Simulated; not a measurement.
# P on Mo(100): change of the work function, part 3 of 4

Wanted: Δφ(θ) for P/Mo(100), starting from the hollow site.

Plane-wave DFT, PBE, built-in PAW.

So far, work function, upper face (eV): step 2 (the clean slab) 3.83; step 3 (37 atoms, coverage 0.111 ML, cell 3x3) 4.00.

## (4) The covered slab, k-mesh 6×6×1, coverage 0.25 ML

System of this step: Mo16P (P/Mo(100)). The cell holds 17 atoms: 16 Mo and 1 P. Cell: a = 6.300 Å, b = 6.300 Å, c = 24.104 Å, α = 90.0°, β = 90.0°, γ = 90.0°. Vacuum lies along c.

Another coverage, to see how the dipoles act on each other as their distance changes.

Input file input.yaml:

```yaml
crystal:
  lattice:
    - [6.3, 0.0, 0.0]
    - [0.0, 6.3, 0.0]
    - [0.0, 0.0, 24.1040628006]
  atoms:
    - { symbol: Mo, position: [0.25, 0.25, 0.3733810385] }
    - { symbol: Mo, position: [0.0, 0.0, 0.4387227202] }
    - { symbol: Mo, position: [0.25, 0.25, 0.5068428479] }
    - { symbol: Mo, position: [0.0, 0.0, 0.5641719568] }
    - { symbol: Mo, position: [0.25, 0.75, 0.3733810385] }
    - { symbol: Mo, position: [0.0, 0.5, 0.4387227202] }
    - { symbol: Mo, position: [0.25, 0.75, 0.5068428479] }
    - { symbol: Mo, position: [0.0, 0.5, 0.5641719568] }
    - { symbol: Mo, position: [0.75, 0.25, 0.3733810385] }
    - { symbol: Mo, position: [0.5, 0.0, 0.4387227202] }
    - { symbol: Mo, position: [0.75, 0.25, 0.5068428479] }
    - { symbol: Mo, position: [0.5, 0.0, 0.5641719568] }
    - { symbol: Mo, position: [0.75, 0.75, 0.3733810385] }
    - { symbol: Mo, position: [0.5, 0.5, 0.4387227202] }
    - { symbol: Mo, position: [0.75, 0.75, 0.5068428479] }
    - { symbol: Mo, position: [0.5, 0.5, 0.5641719568] }
    - { symbol: P, position: [0.25, 0.25, 0.6266189615] }
kpoints:
  mp_grid: { grid: [6, 6, 1] }
hamiltonian:
  xc: pbe
scf:
  occupations: { method: fermi_dirac, width: 0.1 }
  convergence: { dr2_threshold: 1.0e-08 }
efield:
  axis: 3
  dipole_correction: true
  ramp_position: 0.97
  ramp_width: 0.06
relax:
  f_tol: 0.02
  max_steps: 60
  constraints: [{ sites: [0, 1, 4, 5, 8, 9, 12, 13] }]
output:
  dos: { projected: true, e_range: [-8, 4] }
  write_potential: true
  write_density: true
  volumetric_format: npy
  elf: true
```

Run with:

```bash
dft run input.yaml --threads 4 --pin off --max-ram 16384MiB --backend cpu --events-out ev --progress --plain --runs-dir out
```

Numbers of over 12 decimals in the logs are rounded to 6 here.

Log:

```text
[...]
Crystal: 17 atoms, lattice volume = 956.690 Å³
Basis set: ecut = 420 eV, 18741 PW (Γ), exchange–correlation on 90×90×324 points (8 copies of the dense FFT grid, shifted against one another)
Bands: 138, of which v1, the nominal top of the filled ones, is band 115 counted from 1 (114 counted from 0)
Symmetry: 8 space group operations
[...]
k-points: 10 of 36
[...]
SCF iter   1: F=—  HF=-80038.610178 eV  |F-HF|=—  |Δ(HF+E_count)|=         —  Δρ=7.36e-3  dr2=1.50e0  ethr=1.77e-3  p=-0.132 e·Å  D=-2.50e-2 V/Å  ΔV_dip=0.60 eV  dr2_dipole=1.12e-1  V_vac-E_F(+/−)=4.73/4.12 eV  ⟨swp⟩=8.7  Hψ=6787  notcnv=0
[...]
SCF iter  10: F=-80038.499242 eV  HF=-80038.499242 eV  |F-HF|=2.45e-8  |Δ(HF+E_count)|=   8.08e-8  Δρ=9.34e-7  dr2=8.56e-9  ethr=4.37e-12  p=-0.159 e·Å  D=-3.00e-2 V/Å  ΔV_dip=0.72 eV  dr2_dipole=3.23e-10  V_vac-E_F(+/−)=4.58/3.86 eV  ⟨swp⟩=10.4  Hψ=11140  notcnv=0
SCF 1 converged in 10 iterations: F = -80038.499242 eV  dr2 = 8.56e-9
[...]
relax step   1: F+E_penalty+E_count = -80038.49924190 eV  Δ(F+E_penalty+E_count) = +0.000e0 eV  max|allowed force component| = 2.706e0 eV/Å  Δτ_max = 0.0000 Å  (10 SCF iters, accepted)
[...]
SCF iter  10: F=-80039.043534 eV  HF=-80039.043534 eV  |F-HF|=1.03e-8  |Δ(HF+E_count)|=   2.96e-8  Δρ=3.61e-7  dr2=1.86e-9  ethr=4.37e-12  p=-0.121 e·Å  D=-2.29e-2 V/Å  ΔV_dip=0.55 eV  dr2_dipole=1.02e-12  V_vac-E_F(+/−)=4.41/3.86 eV  ⟨swp⟩=11.2  Hψ=9799  notcnv=0
SCF 2 converged in 10 iterations: F = -80039.043534 eV  dr2 = 1.86e-9
relax step   2: F+E_penalty+E_count = -80039.04353373 eV  Δ(F+E_penalty+E_count) = -5.443e-1 eV  max|allowed force component| = 1.268e0 eV/Å  Δτ_max = 0.1949 Å  (10 SCF iters, accepted)
SCF iter   1: F=—  HF=-80039.176785 eV  |F-HF|=—  |Δ(HF+E_count)|=         —  Δρ=3.13e-3  dr2=2.16e-1  ethr=9.43e-4  p=-0.121 e·Å  D=-2.29e-2 V/Å  ΔV_dip=0.55 eV  dr2_dipole=1.56e-2  V_vac-E_F(+/−)=4.42/3.87 eV  ⟨swp⟩=5.1  Hψ=3184  notcnv=0
[...]
SCF iter   9: F=-80039.150147 eV  HF=-80039.150146 eV  |F-HF|=1.86e-8  |Δ(HF+E_count)|=   3.65e-8  Δρ=7.24e-7  dr2=9.45e-9  ethr=4.37e-12  p=-0.099 e·Å  D=-1.88e-2 V/Å  ΔV_dip=0.45 eV  dr2_dipole=3.18e-10  V_vac-E_F(+/−)=4.32/3.87 eV  ⟨swp⟩=9.4  Hψ=11302  notcnv=0
SCF 3 converged in 9 iterations: F = -80039.150147 eV  dr2 = 9.45e-9
relax step   3: F+E_penalty+E_count = -80039.15014651 eV  Δ(F+E_penalty+E_count) = -1.066e-1 eV  max|allowed force component| = 5.307e-1 eV/Å  Δτ_max = 0.1954 Å  (9 SCF iters, accepted)
[...]
relax step   4: F+E_penalty+E_count = -80039.16373159 eV  Δ(F+E_penalty+E_count) = -1.359e-2 eV  max|allowed force component| = 1.175e-1 eV/Å  Δτ_max = 0.0235 Å  (9 SCF iters, accepted)
SCF iter   1: F=—  HF=-80039.164783 eV  |F-HF|=—  |Δ(HF+E_count)|=         —  Δρ=3.99e-4  dr2=4.92e-3  ethr=1.98e-5  p=-0.098 e·Å  D=-1.85e-2 V/Å  ΔV_dip=0.45 eV  dr2_dipole=7.03e-4  V_vac-E_F(+/−)=4.31/3.87 eV  ⟨swp⟩=2.0  Hψ=2161  notcnv=0
[...]
SCF iter   7: F=-80039.164855 eV  HF=-80039.164855 eV  |F-HF|=9.87e-9  |Δ(HF+E_count)|=   7.27e-8  Δρ=6.00e-7  dr2=6.60e-9  ethr=4.37e-12  p=-0.098 e·Å  D=-1.86e-2 V/Å  ΔV_dip=0.45 eV  dr2_dipole=4.26e-12  V_vac-E_F(+/−)=4.32/3.87 eV  ⟨swp⟩=9.3  Hψ=10439  notcnv=0
SCF 5 converged in 7 iterations: F = -80039.164855 eV  dr2 = 6.60e-9
relax step   5: F+E_penalty+E_count = -80039.16485473 eV  Δ(F+E_penalty+E_count) = -1.123e-3 eV  max|allowed force component| = 1.551e-2 eV/Å  Δτ_max = 0.0074 Å  (7 SCF iters, accepted)
[...]
SCF converged after 7 iterations
Free energy (F): -80039.164855 eV
[...]
Internal energy: -80038.611371 eV  (E = F + TS)
E sigma→0 (E₀):  -80038.888113 eV
Entropy (-TS):   -0.553484 eV (-32.558 meV/atom)
Fermi energy:    2.720583 eV
Dipole field:    D = -0.018561 V/Å  (p = -0.098134 e·Å, saw-weighted, corrected)
Work function:   Φ+ = 4.3150 eV   Φ− = 3.8676 eV
[...]
--- Forces (eV/Å), atoms counted from 1 ---
  atom   1  Mo     0.00000000     0.00000000     1.67716655
  atom   2  Mo    -0.11028849    -0.11028849    -1.63344083
  atom   3  Mo     0.00000000     0.00000000    -0.00629885
  atom   4  Mo    -0.01455836    -0.01455836    -0.00193115
  atom   5  Mo    -0.00000000     0.00000000     1.72032323
  atom   6  Mo    -0.11028849     0.11028849    -1.63344083
  atom   7  Mo     0.00000000     0.00000000    -0.00980777
  atom   8  Mo    -0.01455836     0.01455836    -0.00193115
  atom   9  Mo    -0.00000000     0.00000000     1.72032323
  atom  10  Mo     0.11028849    -0.11028849    -1.63344083
  atom  11  Mo    -0.00000000     0.00000000    -0.00980777
  atom  12  Mo     0.01455836    -0.01455836    -0.00193115
  atom  13  Mo    -0.00000000     0.00000000     1.43856920
  atom  14  Mo     0.11028849     0.11028849    -1.63344083
  atom  15  Mo    -0.00000000     0.00000000     0.01551100
  atom  16  Mo     0.01455836     0.01455836    -0.00193115
  atom  17  P     -0.00000000     0.00000000    -0.00450874
  max |Σ_I F_I| component: 1.79e-5 eV/Å
--- Band table (eV; the first three rows and the last of 10) ---
  k-point 0: bands = [... 111 lower, 2.5925, 2.5925, 2.6726, 2.9794, 3.2006, 3.4183, 3.4183, 3.6093, ... 19 higher]
  k-point 1: bands = [... 111 lower, 2.5609, 2.6158, 2.7850, 2.9648, 2.9662, 3.2354, 3.2978, 3.3790, ... 19 higher]
  k-point 2: bands = [... 111 lower, 2.4954, 2.5826, 2.6375, 2.6970, 2.9442, 3.0993, 3.1246, 3.2439, ... 19 higher]
  k-point 9: bands = [... 111 lower, 2.2039, 2.4573, 2.5545, 2.5545, 2.5663, 2.5796, 3.0115, 3.0115, ... 19 higher]
--- Relaxed structure (5 steps of the walk, 5 accepted, 0 SCFs on fresh bases) ---
  F+E_penalty+E_count = -80039.16485473 eV   max|allowed force component| = 1.551e-2 eV/Å
  atoms:
    - { symbol: Mo, position: [0.25, 0.25, 0.373381] }
    - { symbol: Mo, position: [0.0, 0.0, 0.438723] }
    - { symbol: Mo, position: [0.25, 0.25, 0.504455] }
    - { symbol: Mo, position: [-0.00154301, -0.00154301, 0.565923] }
    - { symbol: Mo, position: [0.25, 0.75, 0.373381] }
    - { symbol: Mo, position: [0.0, 0.5, 0.438723] }
    - { symbol: Mo, position: [0.25, 0.75, 0.506437] }
    - { symbol: Mo, position: [-0.00154301, 0.501543, 0.565923] }
    - { symbol: Mo, position: [0.75, 0.25, 0.373381] }
    - { symbol: Mo, position: [0.5, 0.0, 0.438723] }
    - { symbol: Mo, position: [0.75, 0.25, 0.506437] }
    - { symbol: Mo, position: [0.501543, -0.00154301, 0.565923] }
    - { symbol: Mo, position: [0.75, 0.75, 0.373381] }
    - { symbol: Mo, position: [0.5, 0.5, 0.438723] }
    - { symbol: Mo, position: [0.75, 0.75, 0.504739] }
    - { symbol: Mo, position: [0.501543, 0.501543, 0.565923] }
    - { symbol: P, position: [0.25, 0.25, 0.610734] }
```

Elapsed: 6 min, on 4 threads of Arm Neoverse N1, shared host; peak memory 3.3 GiB.

The steps of the relaxation:

```
step  energy less that of the first step (eV)  largest force component (eV/Å)
   1                                   0.0000                          2.7063
   2                                  -0.5443                          1.2676
   3                                  -0.6509                          0.5307
   4                                  -0.6645                          0.1175
   5                                  -0.6656                          0.0155
```

Forces are held to the 8 operations that the run works with; a distortion that breaks them can't arise in this run.

The atoms that moved most (Å):

```
atom      dx      dy      dz  length
 P17   0.000   0.000  -0.383   0.383
 Mo3   0.000   0.000  -0.058   0.058
Mo15   0.000   0.000  -0.051   0.051
Mo16   0.010   0.010   0.042   0.044
Mo12   0.010  -0.010   0.042   0.044
 Mo8  -0.010   0.010   0.042   0.044
 Mo4  -0.010  -0.010   0.042   0.044
Mo11   0.000   0.000  -0.010   0.010
```

The relaxed structure:

```
Mo P
1.0
     6.30000    0.00000    0.00000
     0.00000    6.30000    0.00000
     0.00000    0.00000   24.10406
Mo P
16 1
Direct
  0.25000 0.25000 0.37338
  0.00000 0.00000 0.43872
  0.25000 0.25000 0.50446
  0.99846 0.99846 0.56592
  0.25000 0.75000 0.37338
  0.00000 0.50000 0.43872
  0.25000 0.75000 0.50644
  0.99846 0.50154 0.56592
  0.75000 0.25000 0.37338
  0.50000 0.00000 0.43872
  0.75000 0.25000 0.50644
  0.50154 0.99846 0.56592
  0.75000 0.75000 0.37338
  0.50000 0.50000 0.43872
  0.75000 0.75000 0.50474
  0.50154 0.50154 0.56592
  0.25000 0.25000 0.61073
```

This step gave:

| Item | Value |
| --- | --- |
| energy at zero smearing | -80038.8881 eV |
| work function, upper face | 4.315 eV |
| work function, lower face | 3.868 eV |
| dipole along the normal | -0.09813 e·Å |
| step between the vacuum levels | 0.4474 eV |

The density of states has structure finer than the step of the table below, so its rows give means over 0.25 eV, whole bins alone (the curve runs from -8 to 1.65 eV). Peaks (eV: height): -2.710: 44.9, -2.560: 51.5, -0.420: 42.2, -0.360: 41.1, -0.240: 58.9, 1.410: 41.7, 1.530: 40.3.

Table of density of states by energy, zero at the Fermi level; means over each step:

energy (eV), density of states (states/eV a cell) and a bar:
```
    -6.25        0.0 
    -6.00        0.3 
    -5.75        1.6 #
    -5.50        1.8 ##
    -5.25        2.1 ##
    -5.00        1.9 ##
    -4.75        8.1 #######
    -4.50       14.4 #############
    -4.25       18.9 #################
    -4.00       18.5 #################
    -3.75       16.3 ###############
    -3.50       12.4 ###########
    -3.25       23.5 #####################
    -3.00       25.1 ######################
    -2.75       25.0 ######################
    -2.50       29.4 ##########################
    -2.25       20.7 ###################
    -2.00       17.8 ################
    -1.75       22.8 ####################
    -1.50       15.4 ##############
    -1.25       18.6 #################
    -1.00       16.4 ###############
    -0.75       15.7 ##############
    -0.50       32.7 #############################
    -0.25       33.6 ##############################
     0.00       12.7 ###########
     0.25       10.5 #########
     0.50       18.4 ################
     0.75       13.2 ############
     1.00       19.0 #################
     1.25       22.8 ####################
     1.50       33.4 ##############################
```

Projected DOS per atom over height of the atomic layer and energy from the Fermi level. Layers: Mo4 Mo4 Mo4 Mo4 P from below.

Ten even steps from '0' (0.00 states/eV) to '9' (3.19 states/eV), each cell a mean:
```
75551
43331
42130
31020
93271
51150
42231
42332
34332
45542
36631
34322
13423
13426
01213
00000
00000
00000
00000
00000
00000
00000
```
Columns: height of the atomic layer (Å) from 9 to 14.7 (not evenly spaced); rows upwards: energy from the Fermi level (eV) from -7.96 to 1.65.

ELF in the ca plane at fractional y = 0.250, with atoms of Mo and P within 0.2 Å of it. It is the smooth field of the valence electrons, not physical close to the nuclei.

Ten even steps from '0' (0.00) to '9' (0.88), each cell a mean:
```
00122222234444432234433333210000000000000000
00111233333454323323443321100000000000000000
00001367763343367752344321000000000000000000
00000476673242375673234321000000000000000000
00000476673242376673234321000000000000000000
00001267763343367752344321000000000000000000
00111233333444323323443321100000000000000000
00122222234444432234433333210000000000000000
01122333344444543344334566531000000000000000
00111222224444321223457888763100000000000000
00001256643453345532478899975210000000000000
00000377773342377762475238986310000000000000
00000475573232474662473007996310000000000000
00000377773342377762475238986310000000000000
00001246543453345532478899975210000000000000
00112222224444321223457888753100000000000000
01122333344444543344334566531000000000000000
```
Columns run along c (16.0 Å, from fractional 0.26 to 0.92 of the cell), rows up along a (6.3 Å). Atoms in or near the plane, at fractional coordinates: Mo at (0.37, 0.25), Mo at (0.50, 0.25), Mo at (0.37, 0.75), Mo at (0.51, 0.75), P at (0.61, 0.25).

Valence density in the ca plane at fractional y = 0.250, with atoms of Mo and P within 0.2 Å of it. It is the smooth field of the valence electrons, not physical close to the nuclei.

Ten steps, logarithmic in the rise over the least value, from '0' (0.0 e/Å³) to '9' (6.5 e/Å³), each cell a mean:
```
00001223333333333333332211000000000000000000
00001245554333345543322110000000000000000000
00001478875333578874322100000000000000000000
00002589996333699985321100000000000000000000
00002589996333689985321100000000000000000000
00001478875333578874322100000000000000000000
00001245554333345543322110000000000000000000
00001223333333333333332211000000000000000000
00001123333333333333333321100000000000000000
00001234443333344433334433210000000000000000
00001367764333467754345554310000000000000000
00002589985333689975445445420000000000000000
00002589996333699985454234421000000000000000
00002589985333689975445445420000000000000000
00001367764333467754345554310000000000000000
00001234443333344433334433210000000000000000
00001123333333333333333321100000000000000000
```
Columns run along c (16.0 Å, from fractional 0.26 to 0.92 of the cell), rows up along a (6.3 Å). Atoms in or near the plane, at fractional coordinates: Mo at (0.37, 0.25), Mo at (0.50, 0.25), Mo at (0.37, 0.75), Mo at (0.51, 0.75), P at (0.61, 0.25).

Electrostatic potential energy in the ca plane at fractional y = 0.250, with atoms of Mo and P within 0.2 Å of it. With pseudopotentials it is smooth inside the atoms' cores, unlike the true potential.

Values in eV, 9 rows by 16 columns, each cell a mean:
```
  6   5  -4  -2   4  -1  -5   4   6   7   7   7   7   7   7   7
  6   1 -44 -36   3 -31 -48   1   7   7   7   7   7   7   7   7
  6   0 -51 -42   2 -37 -55   0   7   7   7   7   7   7   7   7
  6   4 -10  -7   4  -6 -12   3   6   7   7   7   7   7   7   7
  7   6   3   3   4   3   2   3   4   6   7   7   7   7   7   7
  6   3 -22 -17   3 -16 -23   0 -18  -2   7   7   7   7   7   7
  6   0 -55 -47   1 -45 -57  -7 -60 -21   6   7   7   7   7   7
  6   2 -32 -25   3 -24 -34  -1 -29  -6   7   7   7   7   7   7
  6   5   1   2   4   2   1   3   3   6   7   7   7   7   7   7
```
Columns run along c (16.0 Å, from fractional 0.26 to 0.92 of the cell; values clipped at the 3rd and 97th percentile), rows up along a (6.3 Å). Atoms in or near the plane, at fractional coordinates: Mo at (0.37, 0.25), Mo at (0.50, 0.25), Mo at (0.37, 0.75), Mo at (0.51, 0.75), P at (0.61, 0.25).

The relaxation took 5 steps and lowered the energy by 0.67 eV; the largest force on the free atoms ends at 0.016 eV/Å.

By hand: a sheet of dipoles makes a step −p/(ε₀A) in the electron's potential. With e/ε₀ = 180.95 V·Å, p = -0.09813 e·Å and A = 39.69 Å², that is −180.95 × (-0.09813) / 39.69 = +0.447 eV, and the two vacuum levels of the run differ by +0.447 eV.

The covered face has 4.32 eV, +0.48 eV against the clean one; the bare back face has moved by +0.01 eV, a measure of how thin the slab is.

## (5) The covered slab, k-mesh 6×6×1, coverage 0.5 ML

System of this step: Mo8P (P/Mo(100)). The cell holds 18 atoms: 16 Mo and 2 P. Cell: a = 6.300 Å, b = 6.300 Å, c = 24.104 Å, α = 90.0°, β = 90.0°, γ = 90.0°. Vacuum lies along c.

Another coverage, to see how the dipoles act on each other as their distance changes.

Edit input.yaml of step 4 so:

```diff
@@ -23,2 +23,3 @@
     - { symbol: P, position: [0.25, 0.25, 0.6266189615] }
+    - { symbol: P, position: [0.75, 0.75, 0.6266189615] }
 kpoints:
```

Log:

```text
[...]
Crystal: 18 atoms, lattice volume = 956.690 Å³
Basis set: ecut = 420 eV, 18741 PW (Γ), exchange–correlation on 90×90×324 points (8 copies of the dense FFT grid, shifted against one another)
Bands: 141, of which v1, the nominal top of the filled ones, is band 117 counted from 1 (116 counted from 0)
Symmetry: 16 space group operations
[...]
- { symbol: Mo, position: [0.25, 0.75, 0.505540] }
    - { symbol: Mo, position: [0, 0.5, 0.567608] }
[...]
- { symbol: Mo, position: [0.75, 0.75, 0.373381] }
    - { symbol: Mo, position: [0.5, 0.5, 0.438723] }
    - { symbol: Mo, position: [0.75, 0.75, 0.502428] }
    - { symbol: Mo, position: [0.5, 0.5, 0.567608] }
    - { symbol: P, position: [0.25, 0.25, 0.610145] }
    - { symbol: P, position: [0.75, 0.75, 0.610145] }
[key lines of the parts left out:]
SCF converged after 7 iterations
Free energy (F): -80798.658407 eV
Fermi energy:    2.772279 eV
Dipole field:    D = -0.034301 V/Å  (p = -0.181348 e·Å, saw-weighted, corrected)
Work function:   Φ+ = 4.7182 eV   Φ− = 3.8915 eV
```

Wall time 5.9 min (4 threads); peak memory 3.4 GiB.

Step by step:

```
step  energy less that of the first step (eV)  largest force component (eV/Å)
   1                                   0.0000                          2.9985
   2                                  -1.5448                          1.4956
   3                                  -1.8307                          0.3607
   4                                  -1.8387                          0.0211
   5                                  -1.8388                          0.0054
```

The run keeps the 16 symmetry operations that it works with, so distortions that break them were not tested.

The atoms that moved most (Å):

```
atom     dx     dy      dz  length
 P18  0.000  0.000  -0.397   0.397
 P17  0.000  0.000  -0.397   0.397
 Mo3  0.000  0.000  -0.106   0.106
Mo15  0.000  0.000  -0.106   0.106
Mo12  0.000  0.000   0.083   0.083
Mo16  0.000  0.000   0.083   0.083
 Mo8  0.000  0.000   0.083   0.083
 Mo4  0.000  0.000   0.083   0.083
```

Final coordinates:

```cif
data_structure
_symmetry_space_group_name_H-M 'P 1'
_symmetry_Int_Tables_number 1
_cell_length_a 6.3000
_cell_length_b 6.3000
_cell_length_c 24.1041
_cell_angle_alpha 90.000
_cell_angle_beta 90.000
_cell_angle_gamma 90.000
_cell_volume 956.69
loop_
_atom_site_label
_atom_site_type_symbol
_atom_site_fract_x
_atom_site_fract_y
_atom_site_fract_z
_atom_site_occupancy
Mo1 Mo 0.25000 0.25000 0.37338 1
Mo2 Mo 0.00000 0.00000 0.43872 1
Mo3 Mo 0.25000 0.25000 0.50243 1
Mo4 Mo 0.00000 0.00000 0.56761 1
Mo5 Mo 0.25000 0.75000 0.37338 1
Mo6 Mo 0.00000 0.50000 0.43872 1
Mo7 Mo 0.25000 0.75000 0.50554 1
Mo8 Mo 0.00000 0.50000 0.56761 1
Mo9 Mo 0.75000 0.25000 0.37338 1
Mo10 Mo 0.50000 0.00000 0.43872 1
Mo11 Mo 0.75000 0.25000 0.50554 1
Mo12 Mo 0.50000 0.00000 0.56761 1
Mo13 Mo 0.75000 0.75000 0.37338 1
Mo14 Mo 0.50000 0.50000 0.43872 1
Mo15 Mo 0.75000 0.75000 0.50243 1
Mo16 Mo 0.50000 0.50000 0.56761 1
P17 P 0.25000 0.25000 0.61014 1
P18 P 0.75000 0.75000 0.61014 1
```

The relaxation took 5 steps and lowered the energy by 1.8 eV; the largest force on the free atoms ends at 0.0054 eV/Å.

The covered face has 4.72 eV, +0.89 eV against the clean one; the bare back face has moved by +0.03 eV, a measure of how thin the slab is.

(Part 3 of 4 ends here.)

[Logs are printed without paths, hosts, clocks, repeated set-up lines and the standing remarks that a program may print on its own settings, such as how far it seeks lower states.]

[Hosts, paths, dates, database ids (printed as entryN), source tags and the programs' standing remarks are cut or masked in the printed files.]

[Maps of the electrostatic potential energy from the program leave out the sawtooth potential of an applied field or a dipole correction, so their vacuum need not be flat; planar profiles and work functions include it.]

[The density of states shown here was stored with 400 of the rows of the run's finer table, so its peaks can read low, often by over a quarter, or be missed, and its means over a window can be off by a tenth or more.]
